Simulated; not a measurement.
Entries from a set of simulations; values are calculated unless marked as measured.

```
! title: 2H-CrOS bilayer (2H stacking) in a perpendicular field
! method: plane-wave DFT, PBE-D3(BJ), built-in PAW (and 2 further levels or steps)
! program: unnamed code
! settings of one run: cutoff 420 eV, 18×18×1 k-mesh, smearing width 0.02585 eV, 2 layers, stack 2H-CrOS bilayer (2H stacking)
! cost: 9 runs, 16 min in all on 2 threads of Arm Neoverse N1, shared host (the runs of this entry)
! notes: This run has no spin polarisation, although Cr can carry a moment. The program’s warnings: xc potential rough in thin density. There is no gap over 0.03 eV, with or without the field. The main runs have no spin polarisation; a magnetic state could lie lower and would change these results.
! gap without field: none
! work function, upper face: 7.05 eV
! step between the vacuum levels: 2.81 eV
! equivalent conductor thickness, atoms held: 9.65 Å
CELL_PARAMETERS angstrom
2.81282 0.00000 0.00000
-1.40641 2.43598 0.00000
0.00000 0.00000 26.05707
ATOMIC_POSITIONS crystal
S 0.33333 0.66667 0.34540
Cr 0.00000 0.00000 0.40512
O 0.33333 0.66667 0.44631
S 0.00000 0.00000 0.55392
Cr 0.33333 0.66667 0.61394
O 0.00000 0.00000 0.65460
```

[Logs are printed without paths, hosts, clocks, repeated set-up lines and the standing remarks that a program may print on its own settings, such as how far it seeks lower states.]

[Hosts, paths, dates, database ids (printed as entryN), source tags and the programs' standing remarks are cut or masked in the printed files.]

[Maps of the electrostatic potential energy from the program leave out the sawtooth potential of an applied field or a dipole correction, so their vacuum need not be flat; planar profiles and work functions include it.]
